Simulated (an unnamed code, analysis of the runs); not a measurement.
Records of electronic-structure calculations.

**From contact to tunnelling in a linear La chain**

The cell holds 12 atoms: 12 La. Its edges and angles: a = 7.500 Å, b = 7.500 Å, c = 35.540 Å, α = 90.0°, β = 90.0°, γ = 90.0°. Vacuum lies along a and b. The structure's axis is c.

```
method                                     : DFT PBE, plane waves, PAW; transmission of a junction in a chain (and 5 further levels or steps)
program                                    : the unnamed code and analysis of the runs above
settings of one run                        : stretch of the bond -0.2 Å, cutoff 420 eV, 1×1×4 k-mesh, smearing width 0.05 eV
cost                                       : 12 runs, 24 min in all on 4 threads of Arm Neoverse V2, shared host (the runs of this entry)
notes                                      : The program’s warnings: xc potential rough in thin density. Spin-orbit coupling is left out. Spin-orbit coupling is left out, which matters for the bands of heavy atoms. The lead’s cell of one atom keeps the chain straight and evenly spaced; a zigzag or dimerised form may lie lower.
conductance, bond stretched by -0.2 Å      : 3.86 G₀
conductance, bond stretched by 0.3 Å       : 3.73 G₀
conductance, bond stretched by 0.7 Å       : 2.85 G₀
conductance, bond stretched by 1.2 Å       : 1.83 G₀
conductance, bond stretched by 1.8 Å       : 1.24 G₀
conductance, bond stretched by 2.5 Å       : 0.891 G₀
conductance, bond stretched by 3.3 Å       : 0.485 G₀
conductance, bond stretched by 4.2 Å       : 0.159 G₀
mean slope of −ln G over the 4 widest gaps : 0.86 per Å, one decade in 2.68 Å
```

The conductance falls from 3.86 G₀ to 0.159 G₀ as the bond goes from -0.2 to 4.2 Å of stretch. The fit over the 4 widest gaps begins near contact or bends, so its slope of 0.86 per Å is a mean and no vacuum decay constant.

[Logs are printed without paths, hosts, clocks, repeated set-up lines and the standing remarks that a program may print on its own settings, such as how far it seeks lower states.]

[Hosts, paths, dates, database ids (printed as entryN), source tags and the programs' standing remarks are cut or masked in the printed files.]
